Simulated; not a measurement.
## Pd(100) / 3 layers LiH / Pd(100): current against voltage

Wanted: I(V), the biased transmission and the potential profile of Pd(100) / 3 layers LiH / Pd(100).

Main program and level: unnamed code; plane-wave DFT, PBE+D3(BJ), PAW files; relaxation of a short slab with its lowest layers held; PAW set soft_1, in the first sound run; inputs show where later runs differ.

**1. Set-up**

The cell holds 14 atoms: 8 Pd, 3 H and 3 Li. Its edges and angles: a = 2.751 Å, b = 2.751 Å, c = 34.806 Å, α = 90.0°, β = 90.0°, γ = 90.0°. It derives from LiH and Pd. Vacuum lies along c.

**2. Relaxing the junction's middle**

The distances at the junction aren't known in advance. A short slab of four layers a side finds them cheaply; its lowest layers are held. D3(BJ) dispersion is added in case the barrier binds weakly; it also acts between the metal's atoms, where it tends to overbind.

input.yaml

```yaml
crystal:
  lattice:
    - [2.7505039575, 0.0, 0.0]
    - [0.0, 2.7505039575, 0.0]
    - [0.0, 0.0, 34.8056998853]
  atoms:
    - { symbol: Pd, position: [0.5, 0.5, 0.1723855581] }
    - { symbol: Pd, position: [0.0, 0.0, 0.2282643368] }
    - { symbol: Pd, position: [0.5, 0.5, 0.2841431154] }
    - { symbol: Pd, position: [0.0, 0.0, 0.3400218941] }
    - { symbol: H, position: [0.0, 0.0, 0.3953361669] }
    - { symbol: Li, position: [0.5, 0.5, 0.3953361669] }
    - { symbol: H, position: [0.5, 0.5, 0.4569036105] }
    - { symbol: Li, position: [0.0, 0.0, 0.4569036105] }
    - { symbol: H, position: [0.0, 0.0, 0.5184710541] }
    - { symbol: Li, position: [0.5, 0.5, 0.5184710541] }
    - { symbol: Pd, position: [0.0, 0.0, 0.5737853269] }
    - { symbol: Pd, position: [0.5, 0.5, 0.6296641055] }
    - { symbol: Pd, position: [0.0, 0.0, 0.6855428842] }
    - { symbol: Pd, position: [0.5, 0.5, 0.7414216628] }
kpoints:
  mp_grid: { grid: [9, 9, 1] }
hamiltonian:
  xc: pbe
  dispersion: d3bj
  pseudopotentials: { kind: paw, paw: { folder: soft_1 } }
scf:
  occupations: { method: fermi_dirac, width: 0.1 }
relax:
  f_tol: 0.03
  max_steps: 80
  constraints: [{ sites: [0, 1] }]
output:
  write_potential: true
  write_density: true
  volumetric_format: npy
```

The run is started by

```
dft run input.yaml --threads 4 --pin off --max-ram 15360MiB --backend cpu --events-out ev --progress --plain --runs-dir out
```

Numbers of over 12 decimals in the logs are rounded to 6 here.

Log:

```text
Warning: crystal.symmetry: narrowed to the stabiliser of the relax constraints — unitary ops 16 → 8; lowered at sites 0, 1, 12, 13 (the operations that carried what is held of a site onto what its image site leaves free; the constrained walk keeps no symmetry that its constraints do not admit)
Engine: dft, aarch64-unknown-linux-gnu
Pseudopotentials: kind: paw
Pseudopotential: Pd, paw, valence charge 18, recommended cutoff 420 eV (normal), soft_1/Pd.paw
Pseudopotential: H, paw, valence charge 1, recommended cutoff 420 eV (normal), soft_1/H.paw
Pseudopotential: Li, paw, valence charge 3, recommended cutoff 420 eV (normal), soft_1/Li.paw
Functional definition: PBE
  parameter kappa = 0.804
  parameter beta = 0.066725
  exchange = pbe_x(kappa = kappa, mu = beta*pi^2/3)
  correlation = pbe_c(beta = beta)
Crystal: 14 atoms, lattice volume = 263.315 Å³
Basis set: ecut = 420 eV, 5257 PW (Γ), exchange–correlation on 40×40×480 points (8 copies of the dense FFT grid, shifted against one another)
Bands: 94, of which v1, the nominal top of the filled ones, is band 78 counted from 1 (77 counted from 0)
Symmetry: 8 space group operations
k-points: 15 of 81
Non-local potential: Pd, projectors of the file, l = 0: 2, l = 1: 2, l = 2: 2, l = 3: 1
Non-local potential: H, projectors of the file, l = 0: 2, l = 1: 1
Non-local potential: Li, projectors of the file, l = 0: 3, l = 1: 2, l = 2: 1
PAW form: soft (Blöchl's): semilocal exchange-correlation on the pseudo side does not see the compensation charge
PAW one-centre angular grid: Pd, 590 points (default); XC on 64 Gauss nodes
PAW one-centre angular grid: H, 110 points (default); XC on 64 Gauss nodes
PAW one-centre angular grid: Li, 110 points (default); XC on 96 Gauss nodes
Initial density: superposition of atomic densities (neutral atoms: chi_scale 0, normalization atom)
Initial wavefunctions: pseudopotential atomic-orbital guess
Functional: x = pbe(κ = 0.804, μ = 0.219515), c = pbe(β = 0.066725)
SCF iter   1: F=—  HF=-56475.146748 eV  |F-HF|=—  |Δ(HF+E_count)|=         —  Δρ=1.76e-1  dr2=9.85e2  ethr=3.10e-3  ⟨swp⟩=10.1  Hψ=6529  notcnv=0  defer=2
preconditioner: auto → LDOS  [metal: Δε(μ)=0.034 eV  Ē_g=5.658 eV  σ=0.100 eV  W_gap=0.08  n_scr=70 (ndim 8)  ℏωp=21.2 eV  f_vac=0.350  D(μ)=14.29/eV (n_scr^D=126)  β→1.0]
SCF iter   2: F=—  HF=-56464.578006 eV  |F-HF|=—  |Δ(HF+E_count)|=    1.06e1  Δρ=1.39e-1  dr2=4.92e1  ethr=3.10e-3  ⟨swp⟩=4.0  Hψ=3941  notcnv=0  defer=27
SCF iter   3: F=—  HF=-56451.623133 eV  |F-HF|=—  |Δ(HF+E_count)|=    1.30e1  Δρ=2.07e-2  dr2=1.54e0  ethr=3.10e-3  ⟨swp⟩=3.1  Hψ=3705  notcnv=0  defer=69
SCF iter   4: F=—  HF=-56451.533912 eV  |F-HF|=—  |Δ(HF+E_count)|=   8.92e-2  Δρ=7.20e-3  dr2=7.41e-1  ethr=9.87e-4  ⟨swp⟩=2.1  Hψ=2365  notcnv=0  defer=68
SCF iter   5: F=—  HF=-56451.514533 eV  |F-HF|=—  |Δ(HF+E_count)|=   1.94e-2  Δρ=4.87e-3  dr2=1.68e-1  ethr=4.75e-4  ⟨swp⟩=2.4  Hψ=2003  notcnv=0  defer=68
SCF iter   6: F=—  HF=-56451.505756 eV  |F-HF|=—  |Δ(HF+E_count)|=   8.78e-3  Δρ=1.69e-3  dr2=3.60e-2  ethr=1.08e-4  ⟨swp⟩=1.9  Hψ=1788  notcnv=0  defer=63
SCF iter   7: F=—  HF=-56451.505524 eV  |F-HF|=—  |Δ(HF+E_count)|=   2.33e-4  Δρ=5.28e-4  dr2=9.13e-3  ethr=2.31e-5  ⟨swp⟩=1.9  Hψ=1801  notcnv=0  defer=63
SCF iter   8: F=—  HF=-56451.505173 eV  |F-HF|=—  |Δ(HF+E_count)|=   3.51e-4  Δρ=2.64e-4  dr2=6.65e-4  ethr=5.86e-6  ⟨swp⟩=2.0  Hψ=1714  notcnv=0  defer=63
SCF iter   9: F=—  HF=-56451.505214 eV  |F-HF|=—  |Δ(HF+E_count)|=   4.16e-5  Δρ=1.37e-4  dr2=1.09e-4  ethr=4.26e-7  ⟨swp⟩=2.0  Hψ=1725  notcnv=0  defer=63
SCF iter  10: F=—  HF=-56451.505221 eV  |F-HF|=—  |Δ(HF+E_count)|=   6.47e-6  Δρ=7.75e-5  dr2=3.23e-5  ethr=6.96e-8  ⟨swp⟩=2.0  Hψ=1851  notcnv=0  defer=63
SCF iter  11: F=-56451.505213 eV  HF=-56451.505221 eV  |F-HF|=7.56e-6  |Δ(HF+E_count)|=   3.36e-8  Δρ=3.57e-5  dr2=9.01e-6  ethr=1.44e-8  ⟨swp⟩=11.6  Hψ=11353  notcnv=0
SCF 1 converged in 11 iterations: F = -56451.505213 eV  dr2 = 9.01e-6
  Residual-converged pass: ⟨swp⟩=1.0  Hψ=1470  notcnv=0  max |occ|·‖R‖ = 7.1e-9 eV (tolerance 1.0e-8 eV)  dr2=9.01e-6  dr2_onsite=1.60e-7  max |Δocc| = 2.7e-11
  greatest PAW one-centre occupation: 1.000 electrons in one spin orbital (limit 2), on the Li atom at site 5 (counted from 0), in its partial waves of l = 0
relax step   1: F+E_penalty+E_count = -56451.50521335 eV  Δ(F+E_penalty+E_count) = +0.000e0 eV  max|allowed force component| = 1.068e0 eV/Å  Δτ_max = 0.0000 Å  (11 SCF iters, dr2 threshold 2.25e-5 eV, accepted)
Initial density: handed on by an earlier stage of this run
Initial wavefunctions: those handed on with the density
iter 1 solved again at ethr=1.87e-3 eV; its pass at ethr=3.10e-3 eV (dr2=2.92e0 eV) is discarded
SCF iter   1: F=—  HF=-56451.819857 eV  |F-HF|=—  |Δ(HF+E_count)|=         —  Δρ=1.61e-2  dr2=2.73e0  ethr=1.87e-3  ⟨swp⟩=1.0  Hψ=5362  notcnv=0  defer=61
preconditioner: auto → LDOS  [metal: Δε(μ)=0.019 eV  Ē_g=6.991 eV  σ=0.100 eV  W_gap=0.05  n_scr=70 (ndim 8)  ℏωp=21.2 eV  f_vac=0.346  D(μ)=14.54/eV (n_scr^D=134)  β→1.0]
SCF iter   2: F=—  HF=-56451.779209 eV  |F-HF|=—  |Δ(HF+E_count)|=   4.06e-2  Δρ=8.13e-3  dr2=2.64e-1  ethr=1.75e-3  ⟨swp⟩=2.1  Hψ=2104  notcnv=0  defer=61
SCF iter   3: F=—  HF=-56451.726951 eV  |F-HF|=—  |Δ(HF+E_count)|=   5.23e-2  Δρ=3.62e-3  dr2=1.46e-1  ethr=1.69e-4  ⟨swp⟩=2.1  Hψ=2856  notcnv=0  defer=70
SCF iter   4: F=—  HF=-56451.710392 eV  |F-HF|=—  |Δ(HF+E_count)|=   1.66e-2  Δρ=1.50e-3  dr2=2.19e-2  ethr=9.34e-5  ⟨swp⟩=2.0  Hψ=1929  notcnv=0  defer=70
SCF iter   5: F=—  HF=-56451.708790 eV  |F-HF|=—  |Δ(HF+E_count)|=   1.60e-3  Δρ=5.66e-4  dr2=3.61e-3  ethr=1.40e-5  ⟨swp⟩=1.9  Hψ=1466  notcnv=0  defer=70
SCF iter   6: F=—  HF=-56451.708563 eV  |F-HF|=—  |Δ(HF+E_count)|=   2.27e-4  Δρ=2.80e-4  dr2=6.46e-4  ethr=2.32e-6  ⟨swp⟩=2.0  Hψ=1946  notcnv=0  defer=70
SCF iter   7: F=—  HF=-56451.708551 eV  |F-HF|=—  |Δ(HF+E_count)|=   1.14e-5  Δρ=1.27e-4  dr2=1.87e-4  ethr=4.14e-7  ⟨swp⟩=1.6  Hψ=1456  notcnv=0  defer=70
SCF iter   8: F=-56451.708537 eV  HF=-56451.708551 eV  |F-HF|=1.40e-5  |Δ(HF+E_count)|=   5.46e-8  Δρ=3.62e-5  dr2=1.62e-5  ethr=4.57e-8  ⟨swp⟩=11.3  Hψ=12587  notcnv=0
SCF 2 converged in 8 iterations: F = -56451.708537 eV  dr2 = 1.62e-5
  greatest PAW one-centre occupation: 1.000 electrons in one spin orbital (limit 2), on the Li atom at site 9 (counted from 0), in its partial waves of l = 0
relax step   2: F+E_penalty+E_count = -56451.70853706 eV  Δ(F+E_penalty+E_count) = -2.033e-1 eV  max|allowed force component| = 2.189e-1 eV/Å  Δτ_max = 0.1930 Å  (8 SCF iters, dr2 threshold 7.12e-5 eV, accepted)
[...]
SCF iter   5: F=—  HF=-56451.753417 eV  |F-HF|=—  |Δ(HF+E_count)|=   9.14e-4  Δρ=5.60e-4  dr2=4.29e-3  ethr=4.31e-6  ⟨swp⟩=2.7  Hψ=2008  notcnv=0  defer=68
SCF iter   6: F=—  HF=-56451.753347 eV  |F-HF|=—  |Δ(HF+E_count)|=   7.06e-5  Δρ=3.05e-4  dr2=7.85e-4  ethr=2.75e-6  ⟨swp⟩=1.5  Hψ=1411  notcnv=0  defer=68
SCF iter   7: F=—  HF=-56451.753394 eV  |F-HF|=—  |Δ(HF+E_count)|=   4.77e-5  Δρ=1.22e-4  dr2=1.01e-4  ethr=5.03e-7  ⟨swp⟩=2.0  Hψ=1645  notcnv=0  defer=68
SCF iter   8: F=—  HF=-56451.753400 eV  |F-HF|=—  |Δ(HF+E_count)|=   5.44e-6  Δρ=4.84e-5  dr2=2.64e-5  ethr=6.45e-8  ⟨swp⟩=2.0  Hψ=1799  notcnv=0  defer=68
SCF iter   9: F=—  HF=-56451.753399 eV  |F-HF|=—  |Δ(HF+E_count)|=   5.28e-7  Δρ=2.93e-5  dr2=5.21e-6  ethr=1.69e-8  ⟨swp⟩=2.0  Hψ=1735  notcnv=0  defer=68
SCF iter  10: F=-56451.753399 eV  HF=-56451.753399 eV  |F-HF|=7.34e-7  |Δ(HF+E_count)|=   4.18e-8  Δρ=1.33e-5  dr2=9.63e-7  ethr=1.92e-9  ⟨swp⟩=11.5  Hψ=10943  notcnv=0
SCF 3 converged in 10 iterations: F = -56451.753399 eV  dr2 = 9.63e-7
relax step   3: F+E_penalty+E_count = -56451.75339867 eV  Δ(F+E_penalty+E_count) = -4.486e-2 eV  max|allowed force component| = 2.110e-1 eV/Å  Δτ_max = 0.1945 Å  (10 SCF iters, dr2 threshold 3.00e-6 eV, accepted)
[...]
relax step   4: F+E_penalty+E_count = -56451.78815484 eV  Δ(F+E_penalty+E_count) = -3.476e-2 eV  max|allowed force component| = 6.816e-2 eV/Å  Δτ_max = 0.1930 Å  (10 SCF iters, dr2 threshold 2.78e-6 eV, accepted)
[...]
relax step   5: F+E_penalty+E_count = -56451.80255880 eV  Δ(F+E_penalty+E_count) = -1.440e-2 eV  max|allowed force component| = 5.415e-2 eV/Å  Δτ_max = 0.1951 Å  (13 SCF iters, accepted)
[...]
relax step   6: F+E_penalty+E_count = -56451.80255775 eV  Δ(F+E_penalty+E_count) = +1.057e-6 eV  max|allowed force component| = 6.023e-2 eV/Å  Δτ_max = 0.0540 Å  (11 SCF iters, rejected (line search))
SCF iter   1: F=—  HF=-56451.810329 eV  |F-HF|=—  |Δ(HF+E_count)|=         —  Δρ=3.20e-3  dr2=6.92e-2  ethr=1.43e-3  ⟨swp⟩=3.5  Hψ=2515  notcnv=0  defer=67
preconditioner: auto → LDOS  [metal: Δε(μ)=0.004 eV  Ē_g=7.145 eV  σ=0.100 eV  W_gap=0.01  n_scr=70 (ndim 8)  ℏωp=21.2 eV  f_vac=0.364  D(μ)=15.47/eV (n_scr^D=156)  β→1.0]
SCF iter   2: F=—  HF=-56451.808292 eV  |F-HF|=—  |Δ(HF+E_count)|=   2.04e-3  Δρ=2.01e-3  dr2=3.69e-2  ethr=4.44e-5  ⟨swp⟩=2.0  Hψ=2366  notcnv=0  defer=68
SCF iter   3: F=—  HF=-56451.804011 eV  |F-HF|=—  |Δ(HF+E_count)|=   4.28e-3  Δρ=6.73e-4  dr2=3.99e-3  ethr=2.36e-5  ⟨swp⟩=2.1  Hψ=2390  notcnv=0  defer=68
SCF iter   4: F=—  HF=-56451.803506 eV  |F-HF|=—  |Δ(HF+E_count)|=   5.06e-4  Δρ=3.20e-4  dr2=5.06e-4  ethr=2.55e-6  ⟨swp⟩=2.5  Hψ=2064  notcnv=0  defer=68
SCF iter   5: F=—  HF=-56451.803474 eV  |F-HF|=—  |Δ(HF+E_count)|=   3.20e-5  Δρ=1.45e-4  dr2=2.71e-4  ethr=3.24e-7  ⟨swp⟩=2.0  Hψ=1769  notcnv=0  defer=68
SCF iter   6: F=—  HF=-56451.803472 eV  |F-HF|=—  |Δ(HF+E_count)|=   2.07e-6  Δρ=9.88e-5  dr2=5.07e-5  ethr=1.74e-7  ⟨swp⟩=1.1  Hψ=1344  notcnv=0  defer=68
SCF iter   7: F=—  HF=-56451.803451 eV  |F-HF|=—  |Δ(HF+E_count)|=   2.04e-5  Δρ=2.44e-5  dr2=5.52e-6  ethr=3.25e-8  ⟨swp⟩=2.0  Hψ=1920  notcnv=0  defer=68
SCF iter   8: F=—  HF=-56451.803451 eV  |F-HF|=—  |Δ(HF+E_count)|=   3.41e-7  Δρ=1.55e-5  dr2=2.06e-6  ethr=3.54e-9  ⟨swp⟩=1.5  Hψ=1489  notcnv=0  defer=68
SCF iter   9: F=—  HF=-56451.803452 eV  |F-HF|=—  |Δ(HF+E_count)|=   3.42e-7  Δρ=5.07e-6  dr2=3.22e-7  ethr=1.32e-9  ⟨swp⟩=1.7  Hψ=1517  notcnv=0  defer=68
SCF iter  10: F=-56451.803452 eV  HF=-56451.803452 eV  |F-HF|=1.66e-8  |Δ(HF+E_count)|=   1.89e-9  Δρ=2.50e-6  dr2=4.87e-8  ethr=6.41e-11  ⟨swp⟩=10.1  Hψ=9629  notcnv=0
SCF 7 converged in 10 iterations: F = -56451.803452 eV  dr2 = 4.87e-8
relax step   7: F+E_penalty+E_count = -56451.80345176 eV  Δ(F+E_penalty+E_count) = -8.930e-4 eV  max|allowed force component| = 1.706e-2 eV/Å  Δτ_max = 0.0270 Å  (10 SCF iters, accepted)
NSCF: frozen V_eff on 15 k-points
the band table was solved once a step of the walk had ended and its energy, with any forces and stress, was formed, with the checks that follow a solve (7254 applications of the Hamiltonian). They found nothing against the state; the energy, forces and stress were not computed again (output.eigenvalues in the input reference)
WARN: The output density's exchange-correlation potential varies sharply where the density is thin. Do not read a vacuum level from v_tot or v_xc, or from such a field of the output density. On a cell that repeats whose density bears no net charge and no dipole along the vacuum's axis use v_es (v_loc + v_h of the components); under efield.dipole_correction with no amplitude use v_es + v_field, which holds any externa [...]
SCF converged after 10 iterations
Free energy (F): -56451.803452 eV
Harris-Foulkes:  -56451.803452 eV  (|F-HF|=1.66e-8)
Internal energy: -56451.318091 eV  (E = F + TS)
E sigma→0 (E₀):  -56451.560771 eV
Entropy (-TS):   -0.485361 eV (-34.669 meV/atom)
Fermi energy:    7.342139 eV
--- Per-component energies (eV) ---
  E_band       = -3087.847432
  E_kinetic    = 3685.864891
  E_local      = -221651.774273  (includes V_loc(G=0)·N_el)
  E_nonlocal   = 2910.075135
  E_hartree    = 108455.692313
  E_xc         = -1163.161491
  E_vxc        = -1472.414946  (∫ρ·V_xc dr)
  E_paw        = -30562.865487  (= ΣΔE_a)
  E_vpaw       = -3471.033026  (= ΣTr[D̂ρ^β])
  E_aug_tail   = -0.000120  (compensation charges beyond the density's cutoff)
  E_ewald      = 81880.487078
  E_disp       = -5.636136  (pairwise vdW)
  E_smearing   = -0.485361  (= −TS)
  E_closure    = -0.000000  (closes the sum)
  Σ components = -56451.803452   (vs F -56451.803452, Δ=0.00e0)
--- Forces (eV/Å), atoms counted from 1 ---
  atom   1  Pd     0.00000000     0.00000000    -0.02156789
  atom   2  Pd    -0.00000000     0.00000000     0.01939847
  atom   3  Pd     0.00000000     0.00000000    -0.00508473
  atom   4  Pd     0.00000000     0.00000000     0.01705687
  atom   5  H     -0.00000000     0.00000000     0.00154235
  atom   6  Li    -0.00000000     0.00000000     0.00480197
  atom   7  H      0.00000000     0.00000000    -0.00179184
  atom   8  Li    -0.00000000     0.00000000    -0.00167174
  atom   9  H      0.00000000     0.00000000    -0.00293521
  atom  10  Li    -0.00000000     0.00000000    -0.00810233
  atom  11  Pd     0.00000000     0.00000000    -0.00838321
  atom  12  Pd    -0.00000000     0.00000000     0.00499875
  atom  13  Pd     0.00000000     0.00000000     0.00070851
  atom  14  Pd    -0.00000000     0.00000000     0.00094086
  max |Σ_I F_I| component: 8.92e-5 eV/Å
--- Band table (eV; the first three rows and the last of 15) ---
  k-point 0: bands = [... 74 lower, 6.6279, 6.9612, 6.9631, 7.1223, 7.3088, 7.3097, 7.3592, 7.3592, ... 12 higher]
  k-point 1: bands = [... 74 lower, 6.6857, 6.7341, 6.8003, 6.8035, 7.1960, 7.1963, 7.4102, 7.4188, ... 12 higher]
  k-point 2: bands = [... 74 lower, 6.5843, 6.6299, 6.6315, 6.7775, 7.1445, 7.1449, 7.3911, 7.3918, ... 12 higher]
  k-point 14: bands = [... 74 lower, 7.7960, 7.7992, 7.8336, 7.8538, 9.1989, 9.7452, 10.2986, 10.7006, ... 12 higher]
--- Relaxed structure (7 steps of the walk, 6 accepted, 0 SCFs on fresh bases) ---
  F+E_penalty+E_count = -56451.80345176 eV   max|allowed force component| = 1.706e-2 eV/Å
  atoms:
    - { symbol: Pd, position: [0.500000, 0.500000, 0.172386] }
    - { symbol: Pd, position: [0.0, 0.0, 0.228264] }
    - { symbol: Pd, position: [0.500000, 0.500000, 0.284658] }
    - { symbol: Pd, position: [0, 0.0, 0.342184] }
    - { symbol: H, position: [0, 0.0, 0.391464] }
    - { symbol: Li, position: [0.500000, 0.500000, 0.390907] }
    - { symbol: H, position: [0.500000, 0.500000, 0.447485] }
    - { symbol: Li, position: [0, 0.0, 0.447478] }
    - { symbol: H, position: [0, 0.0, 0.503439] }
    - { symbol: Li, position: [0.500000, 0.500000, 0.504026] }
    - { symbol: Pd, position: [0, 0.0, 0.552692] }
    - { symbol: Pd, position: [0.500000, 0.500000, 0.610224] }
    - { symbol: Pd, position: [0, 0.0, 0.666617] }
    - { symbol: Pd, position: [0.500000, 0.500000, 0.722609] }
```

Wall time 87 s (4 threads of Arm Neoverse V1, shared host); peak memory 0.93 GiB; 5.7 min of CPU time.

Relaxation path:

```
step  energy less that of the first step (eV)  largest force component (eV/Å)
   1                                   0.0000                          1.0677
   2                                  -0.2033                          0.2189
   3                                  -0.2482                          0.2110
   4                                  -0.2829                          0.0682
   5                                  -0.2973                          0.0541
   6                                  -0.2973                          0.0602
   7                                  -0.2982                          0.0171
```

Relaxation step 6 was tried and not accepted.

The atoms that moved most (Å):

```
atom     dx     dy      dz  length
Pd11  0.000  0.000  -0.734   0.734
Pd12  0.000  0.000  -0.677   0.677
Pd13  0.000  0.000  -0.659   0.659
Pd14  0.000  0.000  -0.655   0.655
  H9  0.000  0.000  -0.523   0.523
Li10  0.000  0.000  -0.503   0.503
 Li8  0.000  0.000  -0.328   0.328
  H7  0.000  0.000  -0.328   0.328
```

The relaxed structure:

```cif
data_structure
_symmetry_space_group_name_H-M 'P 1'
_symmetry_Int_Tables_number 1
_cell_length_a 2.7505
_cell_length_b 2.7505
_cell_length_c 34.8057
_cell_angle_alpha 90.000
_cell_angle_beta 90.000
_cell_angle_gamma 90.000
_cell_volume 263.31
loop_
_atom_site_label
_atom_site_type_symbol
_atom_site_fract_x
_atom_site_fract_y
_atom_site_fract_z
_atom_site_occupancy
Pd1 Pd 0.50000 0.50000 0.17239 1
Pd2 Pd 0.00000 0.00000 0.22826 1
Pd3 Pd 0.50000 0.50000 0.28466 1
Pd4 Pd 0.00000 0.00000 0.34218 1
H5 H 0.00000 0.00000 0.39146 1
Li6 Li 0.50000 0.50000 0.39091 1
H7 H 0.50000 0.50000 0.44748 1
Li8 Li 0.00000 0.00000 0.44748 1
H9 H 0.00000 0.00000 0.50344 1
Li10 Li 0.50000 0.50000 0.50403 1
Pd11 Pd 0.00000 0.00000 0.55269 1
Pd12 Pd 0.50000 0.50000 0.61022 1
Pd13 Pd 0.00000 0.00000 0.66662 1
Pd14 Pd 0.50000 0.50000 0.72261 1
```

This step gave:

| Quantity | Value |
| --- | --- |
| free energy | -56451.8035 eV |
| energy at zero smearing | -56451.5608 eV |
| Fermi energy | 7.342 eV |

The largest force component on a free atom ends at 0.017 eV/Å, under the tolerance of 0.03, after 7 steps.

(Continued in part 2 of 2.)

[Logs are printed without paths, hosts, clocks, repeated set-up lines and the standing remarks that a program may print on its own settings, such as how far it seeks lower states.]

[Hosts, paths, dates, database ids (printed as entryN), source tags and the programs' standing remarks are cut or masked in the printed files.]
